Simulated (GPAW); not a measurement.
# Screening of a field by 1T-SnSTe monolayer

Wanted: the out-of-plane polarisability of 1T-SnSTe monolayer.

Program: GPAW 26.7.0. Level of theory: GPAW, PAW setups; layer in a repeated cell with vacuum, relaxation of atoms and in-plane cell, in the first sound run; inputs show where later runs differ. Results are calculated unless marked as measured.

## Step 1: Starting point

The cell holds 3 atoms: 1 Te, 1 Sn and 1 S. Cell: a = 3.742 Å, b = 3.742 Å, c = 18.430 Å, α = 90.0°, β = 90.0°, γ = 120.0°. Vacuum lies along c.

## Step 2: Relaxation

The atoms are relaxed first, since the surface dipole, and with it the work function, follows the positions of the outer layers.

File run.py:

```python
import json
import numpy as np
from ase import Atoms
from ase.filters import FrechetCellFilter
from ase.optimize import BFGS
from gpaw import GPAW, PW

slab = Atoms(
    ['Te', 'Sn', 'S'],
    positions=[
        [1.87114, 1.08030, 8.00000],
        [0.00000, 0.00000, 9.53610],
        [-0.00000, 2.16060, 10.43052]],
    cell=[[3.74228, 0.0, 0.0], [-1.87114, 3.24091, 0.0], [0.0, 0.0, 18.4305]],
    pbc=[True, True, True])

slab.calc = GPAW(mode=PW(600), xc='PBE', kpts={'size': (9, 9, 1), 'gamma': True},
                 occupations={'name': 'fermi-dirac', 'width': 0.05}, nbands='200%',
                 convergence={'density': 1e-05}, maxiter=200,
                 symmetry={'tolerance': 1e-3}, txt='slab.txt')
result = {}
# The in-plane cell is free; stress needs a cell that repeats along all three vectors
path = []
opt = BFGS(FrechetCellFilter(slab, mask=[1, 1, 0, 0, 0, 1]), maxstep=0.2)
opt.attach(lambda: path.append((slab.get_potential_energy(), slab.positions.tolist(), slab.get_forces().tolist())))
result['relaxed'] = bool(opt.run(fmax=0.02, steps=45))
result['path'] = path
result['cell'] = slab.cell.tolist()
print('in-plane lattice', slab.cell.cellpar().round(4)[[0, 1, 5]])
energy = slab.get_potential_energy()
fermi = slab.calc.get_fermi_level()
v = slab.calc.get_electrostatic_potential().mean((0, 1)) - fermi
n = slab.calc.get_pseudo_density().mean((0, 1))
L = slab.cell[2, 2]
z = np.arange(len(v)) * L / len(v)
low, high = slab.positions[:, 2].min(), slab.positions[:, 2].max()
below, above = np.interp([low - 5.8, high + 5.8], z, v)
slopes = [np.interp(x, z, np.gradient(v, z)) for x in (low - 5.8, high + 5.8)]
eps = np.array([[slab.calc.get_eigenvalues(k, s) for k in range(len(slab.calc.get_ibz_k_points()))]
                for s in range(slab.calc.get_number_of_spins())]) - fermi
top, bottom = eps[eps < 0].max(), eps[eps > 0].min()
dipole = slab.get_dipole_moment()[2]
print(f'energy {energy:.4f} eV, Fermi level {fermi:.4f} eV, dipole {dipole:.5f} e A')
print(f'potential 5.8 A off the faces, from the Fermi level: lower {below:.4f} eV, upper {above:.4f} eV')
print(f'slope of the potential there: lower {slopes[0]:.5f}, upper {slopes[1]:.5f} eV/A')
print(f'nearest levels on the mesh: {top:.4f} and {bottom:.4f} eV')
print('magnetic moment', round(slab.get_magnetic_moment(), 3))
result.update(energy=energy, fermi=fermi, dipole=dipole, below=below, above=above, slopes=slopes, edges=[top, bottom],
              z=z.tolist(), v=v.tolist(), n=n.tolist(), positions=slab.positions.tolist(),
              forces=slab.get_forces(apply_constraint=False).tolist(), moments=slab.get_magnetic_moments().tolist())
json.dump(result, open('result.json', 'w'))
```

Started as:

```console
$ OMP_NUM_THREADS=1 OPENBLAS_NUM_THREADS=1 python run.py
```

Output:

```text
Step          Energy          fmax
BFGS:    0       -9.126367        5.613366
BFGS:    1      -10.440293        3.920552
BFGS:    2      -11.531922        1.581487
BFGS:    3      -11.674278        0.765818
BFGS:    4      -11.701943        0.462992
BFGS:    5      -11.718093        0.540238
BFGS:    6      -11.748849        0.543072
BFGS:    7      -11.779150        0.510885
BFGS:    8      -11.807724        0.597578
BFGS:    9      -11.820082        0.384041
BFGS:   10      -11.823953        0.198223
BFGS:   11      -11.826720        0.066272
BFGS:   12      -11.827176        0.018436
in-plane lattice [  3.8831   3.8831 120.    ]
energy -11.8238 eV, Fermi level -1.4519 eV, dipole -0.07194 e A
potential 5.8 A off the faces, from the Fermi level: lower 5.0556 eV, upper 5.2451 eV
slope of the potential there: lower -0.05387, upper -0.05394 eV/A
nearest levels on the mesh: -0.2228 and 0.0396 eV
magnetic moment 0.0
```

The job ended after 11 min (1 thread of Arm Neoverse V1, shared host; peak memory 0.47 GiB).

This step gave:

```yaml
dipole_along_the_normal: -0.07194 e·Å
levels_nearest_the_fermi_level_on_the_mesh: -0.2228, 0.03959 eV from the Fermi level
```

Electrostatic potential energy of an electron (without an applied field's), less the Fermi level, planar mean against z:

```tsv
z (Å)	electrostatic potential energy of an electron (without an applied field's), less the Fermi level, planar mean (eV)
0.0	5.15
0.5	5.12
1.0	5.10
1.5	5.07
2.0	5.04
2.5	5.02
3.0	4.99
3.5	4.96
4.0	4.93
4.5	4.90
5.0	4.85
5.5	4.70
6.0	4.19
6.5	2.22
7.0	-4.67
7.5	-15.8
8.0	-9.61
8.5	-2.72
9.0	-7.45
9.5	-14.5
10.0	-7.46
10.5	-6.84
11.0	-10.9
11.5	0.128
12.0	4.29
12.5	5.21
13.0	5.39
13.5	5.41
14.0	5.39
14.5	5.36
15.0	5.34
15.5	5.31
16.0	5.28
16.5	5.26
17.0	5.23
17.5	5.20
18.0	5.18
```

Table of pseudo valence density, planar mean by z:

```tsv
z (Å)	pseudo valence density, planar mean (e/Å³)
0.00	0
0.53	0
1.05	0
1.40	0
1.93	0
2.46	1.4e-6
2.98	4.9e-6
3.51	2.4e-5
3.86	6.5e-5
4.39	2.9e-4
4.91	0.00130
5.44	0.00581
5.97	0.0256
6.49	0.101
6.85	0.207
7.37	0.154
7.90	0.230
8.43	0.274
8.95	0.397
9.30	0.946
9.83	0.668
10.36	0.366
10.88	0.280
11.41	0.248
11.76	0.121
12.29	0.0261
12.81	0.00508
13.34	0.00101
13.87	2.0e-4
14.39	4.2e-5
14.74	1.5e-5
15.27	3.3e-6
15.80	0
16.32	0
16.85	0
17.20	0
17.73	0
18.25	0
```

The relaxation lowered the energy of the cell by 2.70 eV (energies extrapolated to zero smearing; the optimiser's log prints free energies). The largest force left on a free atom is 0.018 eV/Å.

## Step 3: Plane waves, PBE

With the geometry fixed, the planar mean of the potential gives the vacuum level on each side.

This step: GPAW, PAW setups; slab in vacuum (GPAW 26.7.0).

The cell differs from the one that the last finished run ended in (c 18.430 → 19.316 Å).

run.py, as its differences from that of step 2:

```diff
@@ -3,4 +3,2 @@
 from ase import Atoms
-from ase.filters import FrechetCellFilter
-from ase.optimize import BFGS
 from gpaw import GPAW, PW
@@ -10,21 +8,14 @@
     positions=[
-        [1.87114, 1.08030, 8.00000],
-        [0.00000, 0.00000, 9.53610],
-        [-0.00000, 2.16060, 10.43052]],
-    cell=[[3.74228, 0.0, 0.0], [-1.87114, 3.24091, 0.0], [0.0, 0.0, 18.4305]],
-    pbc=[True, True, True])
+        [1.94155, 1.12095, 8.00000],
+        [-0.00000, 0.00000, 9.89546],
+        [-0.00000, 2.24190, 11.31573]],
+    cell=[[3.8831, -0.0, 0.0], [-1.94155, 3.36287, 0.0], [0.0, 0.0, 19.3157]],
+    pbc=[True, True, False])
 
-slab.calc = GPAW(mode=PW(600), xc='PBE', kpts={'size': (9, 9, 1), 'gamma': True},
+slab.calc = GPAW(mode=PW(400), xc='PBE', kpts={'size': (9, 9, 1), 'gamma': True},
                  occupations={'name': 'fermi-dirac', 'width': 0.05}, nbands='200%',
                  convergence={'density': 1e-05}, maxiter=200,
+                 poissonsolver={'dipolelayer': 'xy'},
                  symmetry={'tolerance': 1e-3}, txt='slab.txt')
 result = {}
-# The in-plane cell is free; stress needs a cell that repeats along all three vectors
-path = []
-opt = BFGS(FrechetCellFilter(slab, mask=[1, 1, 0, 0, 0, 1]), maxstep=0.2)
-opt.attach(lambda: path.append((slab.get_potential_energy(), slab.positions.tolist(), slab.get_forces().tolist())))
-result['relaxed'] = bool(opt.run(fmax=0.02, steps=45))
-result['path'] = path
-result['cell'] = slab.cell.tolist()
-print('in-plane lattice', slab.cell.cellpar().round(4)[[0, 1, 5]])
 energy = slab.get_potential_energy()
```

Output:

```text
energy -11.6730 eV, Fermi level -1.6311 eV, dipole -0.05068 e A
potential 5.8 A off the faces, from the Fermi level: lower 4.8150 eV, upper 5.5128 eV
slope of the potential there: lower -0.00001, upper 0.00000 eV/A
nearest levels on the mesh: -0.2230 and 0.0396 eV
magnetic moment 0.0
```

Wall time 30 s (1 thread); peak memory 0.2 GiB.

Numbers from this step:

```yaml
dipole_along_the_normal: -0.05068 e·Å
levels_nearest_the_fermi_level_on_the_mesh: -0.2230, 0.03962 eV from the Fermi level
upper_work_function: 5.513 eV
lower_work_function: 4.815 eV
```

Electrostatic potential energy of an electron (without an applied field's), less the Fermi level, planar mean against z:

z (Å), electrostatic potential energy of an electron (without an applied field's), less the Fermi level, planar mean (eV) and a bar from the least value:
```
      0.0        5.2 ##############################
      0.5        4.8 #############################
      1.0        4.8 #############################
      1.5        4.8 #############################
      2.0        4.8 #############################
      2.5        4.8 #############################
      3.0        4.8 #############################
      3.5        4.8 #############################
      4.0        4.8 #############################
      4.5        4.8 #############################
      5.0        4.8 #############################
      5.5        4.8 #############################
      6.0        4.6 #############################
      6.5        4.0 ############################
      7.0        1.5 ########################
      7.5       -6.7 #############
      8.0      -16.2 
      8.5       -7.7 ############
      9.0       -2.7 ###################
      9.5       -9.1 ##########
     10.0      -14.0 ###
     10.5       -6.4 ##############
     11.0       -8.2 ###########
     11.5       -9.2 ##########
     12.0        1.3 ########################
     12.5        4.6 #############################
     13.0        5.3 ##############################
     13.5        5.5 ##############################
     14.0        5.5 ##############################
     14.5        5.5 ##############################
     15.0        5.5 ##############################
     15.5        5.5 ##############################
     16.0        5.5 ##############################
     16.5        5.5 ##############################
     17.0        5.5 ##############################
     17.5        5.5 ##############################
     18.0        5.5 ##############################
     18.5        5.5 ##############################
     19.0        5.4 ##############################
```

The pseudo valence density, planar mean by z:

```tsv
z (Å)	pseudo valence density, planar mean (e/Å³)
0.00	0
0.64	0
1.29	0
1.93	0
2.58	0
3.22	3.9e-6
3.86	2.0e-5
4.51	1.3e-4
5.37	0.00147
6.01	0.00906
6.65	0.0531
7.30	0.218
7.94	0.0929
8.58	0.300
9.23	0.310
9.87	1.11
10.52	0.401
11.16	0.319
11.80	0.254
12.45	0.0564
13.09	0.00769
13.74	0.00105
14.59	7.7e-5
15.24	1.1e-5
15.88	2.1e-6
16.53	0
17.17	0
17.81	0
18.46	0
19.10	0
```

The potential is flat to 1.3e-5 eV/Å where it is read, so the vacuum is wide enough.

## Step 4: In a field

A uniform field along the normal polarises the slab; the atoms stay fixed, so this is the electronic response alone.

run.py, as its differences from that of step 3:

```diff
@@ -4,2 +4,3 @@
 from gpaw import GPAW, PW
+from gpaw.external import ConstantElectricField
 
@@ -18,2 +19,3 @@
                  poissonsolver={'dipolelayer': 'xy'},
+                 external=ConstantElectricField(-0.2, [0, 0, 1]),
                  symmetry={'tolerance': 1e-3}, txt='slab.txt')
```

Output:

```text
energy -11.6910 eV, Fermi level -1.5969 eV, dipole -0.13008 e A
potential 5.8 A off the faces, from the Fermi level: lower 4.2179 eV, upper 6.0205 eV
slope of the potential there: lower -0.00002, upper 0.00001 eV/A
nearest levels on the mesh: -0.2316 and 0.0412 eV
magnetic moment 0.0
```

Wall time 86 s (1 thread); peak memory 0.31 GiB.

This step gave:

- dipole along the normal: -0.1301 e·Å
- levels nearest the Fermi level on the mesh: -0.2316, 0.04118 eV from the Fermi level
- potential below the slab, the applied field's own ramp left out: 4.218 eV from the Fermi level
- potential above the slab, the applied field's own ramp left out: 6.021 eV from the Fermi level

Electrostatic potential energy of an electron (without an applied field's), less the Fermi level, planar mean against z:

z (Å), electrostatic potential energy of an electron (without an applied field's), less the Fermi level, planar mean (eV) and a bar from the least value:
```
      0.0        5.1 #############################
      0.5        4.2 ############################
      1.0        4.2 ############################
      1.5        4.2 ############################
      2.0        4.2 ############################
      2.5        4.2 ############################
      3.0        4.2 ############################
      3.5        4.2 ############################
      4.0        4.2 ############################
      4.5        4.2 ############################
      5.0        4.2 ############################
      5.5        4.2 ############################
      6.0        4.0 ###########################
      6.5        3.4 ###########################
      7.0        1.0 #######################
      7.5       -7.1 #############
      8.0      -16.6 
      8.5       -7.9 ###########
      9.0       -2.9 ##################
      9.5       -9.2 ##########
     10.0      -14.0 ###
     10.5       -6.2 ##############
     11.0       -7.9 ###########
     11.5       -8.9 ##########
     12.0        1.7 ########################
     12.5        5.1 #############################
     13.0        5.8 ##############################
     13.5        6.0 ##############################
     14.0        6.0 ##############################
     14.5        6.0 ##############################
     15.0        6.0 ##############################
     15.5        6.0 ##############################
     16.0        6.0 ##############################
     16.5        6.0 ##############################
     17.0        6.0 ##############################
     17.5        6.0 ##############################
     18.0        6.0 ##############################
     18.5        6.0 ##############################
     19.0        5.9 ##############################
```

The dipole is now -0.130 e Å, against -0.051 in the run without a field.

## Step 5: In a field

run.py, as its differences from that of step 4:

```diff
@@ -19,3 +19,3 @@
                  poissonsolver={'dipolelayer': 'xy'},
-                 external=ConstantElectricField(-0.2, [0, 0, 1]),
+                 external=ConstantElectricField(-0.1, [0, 0, 1]),
                  symmetry={'tolerance': 1e-3}, txt='slab.txt')
```

Output:

```text
energy -11.6800 eV, Fermi level -1.6136 eV, dipole -0.09022 e A
potential 5.8 A off the faces, from the Fermi level: lower 4.5158 eV, upper 5.7660 eV
slope of the potential there: lower -0.00002, upper 0.00001 eV/A
nearest levels on the mesh: -0.2273 and 0.0404 eV
magnetic moment 0.0
```

The job ended after 86 s (1 thread; peak memory 0.31 GiB).

Numbers from this step:

| Property | Result |
| --- | --- |
| dipole along the normal | -0.09022 e·Å |
| levels nearest the Fermi level on the mesh | -0.2273, 0.04038 eV from the Fermi level |
| potential below the slab, the applied field's own ramp left out | 4.516 eV from the Fermi level |
| potential above the slab, the applied field's own ramp left out | 5.766 eV from the Fermi level |

Electrostatic potential energy of an electron (without an applied field's), less the Fermi level, planar mean against z:

```tsv
z (Å)	electrostatic potential energy of an electron (without an applied field's), less the Fermi level, planar mean (eV)
0.0	5.14
0.5	4.52
1.0	4.52
1.5	4.52
2.0	4.52
2.5	4.52
3.0	4.52
3.5	4.52
4.0	4.52
4.5	4.51
5.0	4.50
5.5	4.47
6.0	4.32
6.5	3.71
7.0	1.27
7.5	-6.87
8.0	-16.4
8.5	-7.83
9.0	-2.81
9.5	-9.15
10.0	-14.0
10.5	-6.28
11.0	-8.06
11.5	-9.05
12.0	1.50
12.5	4.82
13.0	5.56
13.5	5.72
14.0	5.76
14.5	5.76
15.0	5.77
15.5	5.77
16.0	5.77
16.5	5.77
17.0	5.77
17.5	5.77
18.0	5.77
18.5	5.77
19.0	5.65
```

The dipole is now -0.0902 e Å, against -0.051 in the run without a field.

## Step 6: Field on

run.py, as its differences from that of step 5:

```diff
@@ -19,3 +19,3 @@
                  poissonsolver={'dipolelayer': 'xy'},
-                 external=ConstantElectricField(-0.1, [0, 0, 1]),
+                 external=ConstantElectricField(-0.05, [0, 0, 1]),
                  symmetry={'tolerance': 1e-3}, txt='slab.txt')
```

Output:

```text
energy -11.6760 eV, Fermi level -1.6223 eV, dipole -0.07029 e A
potential 5.8 A off the faces, from the Fermi level: lower 4.6653 eV, upper 5.6393 eV
slope of the potential there: lower -0.00002, upper 0.00001 eV/A
nearest levels on the mesh: -0.2251 and 0.0400 eV
magnetic moment 0.0
```

The job ended after 86 s (1 thread; peak memory 0.31 GiB).

Electrostatic potential energy of an electron (without an applied field's), less the Fermi level, planar mean against z:

```tsv
z (Å)	electrostatic potential energy of an electron (without an applied field's), less the Fermi level, planar mean (eV)
0	5.15
1	4.67
2	4.67
3	4.67
4	4.66
5	4.65
6	4.47
7	1.39
8	-16.3
9	-2.78
10	-14.0
11	-8.12
12	1.40
13	5.44
14	5.63
15	5.64
16	5.64
17	5.64
18	5.64
19	5.55
```

## Step 7: Field on

run.py, as its differences from that of step 6:

```diff
@@ -19,3 +19,3 @@
                  poissonsolver={'dipolelayer': 'xy'},
-                 external=ConstantElectricField(-0.05, [0, 0, 1]),
+                 external=ConstantElectricField(0.05, [0, 0, 1]),
                  symmetry={'tolerance': 1e-3}, txt='slab.txt')
```

Output:

```text
energy -11.6710 eV, Fermi level -1.6404 eV, dipole -0.03040 e A
potential 5.8 A off the faces, from the Fermi level: lower 4.9655 eV, upper 5.3868 eV
slope of the potential there: lower -0.00002, upper 0.00001 eV/A
nearest levels on the mesh: -0.2208 and 0.0392 eV
magnetic moment 0.0
```

The job ended after 87 s (1 thread; peak memory 0.31 GiB).

## Step 8: Field on

run.py, as its differences from that of step 7:

```diff
@@ -19,3 +19,3 @@
                  poissonsolver={'dipolelayer': 'xy'},
-                 external=ConstantElectricField(0.05, [0, 0, 1]),
+                 external=ConstantElectricField(0.1, [0, 0, 1]),
                  symmetry={'tolerance': 1e-3}, txt='slab.txt')
```

Output:

```text
energy -11.6700 eV, Fermi level -1.6498 eV, dipole -0.01043 e A
potential 5.8 A off the faces, from the Fermi level: lower 5.1163 eV, upper 5.2609 eV
slope of the potential there: lower -0.00003, upper 0.00001 eV/A
nearest levels on the mesh: -0.2186 and 0.0389 eV
magnetic moment 0.0
```

It took 88 s on 1 thread; peak memory 0.31 GiB.

Electrostatic potential energy of an electron (without an applied field's), less the Fermi level, planar mean against z:

```tsv
z (Å)	electrostatic potential energy of an electron (without an applied field's), less the Fermi level, planar mean (eV)
0	5.19
1	5.12
2	5.12
3	5.12
4	5.12
5	5.10
6	4.91
7	1.77
8	-16.1
9	-2.68
10	-14.1
11	-8.30
12	1.08
13	5.07
14	5.25
15	5.26
16	5.26
17	5.26
18	5.26
19	5.25
```

The dipole is now -0.0104 e Å, against -0.051 in the run without a field.

(Continued in part 2 of 2.)

[Logs are printed without paths, hosts, clocks, repeated set-up lines and the standing remarks that a program may print on its own settings, such as how far it seeks lower states.]

[Hosts, paths, dates, database ids (printed as entryN), source tags and the programs' standing remarks are cut or masked in the printed files.]
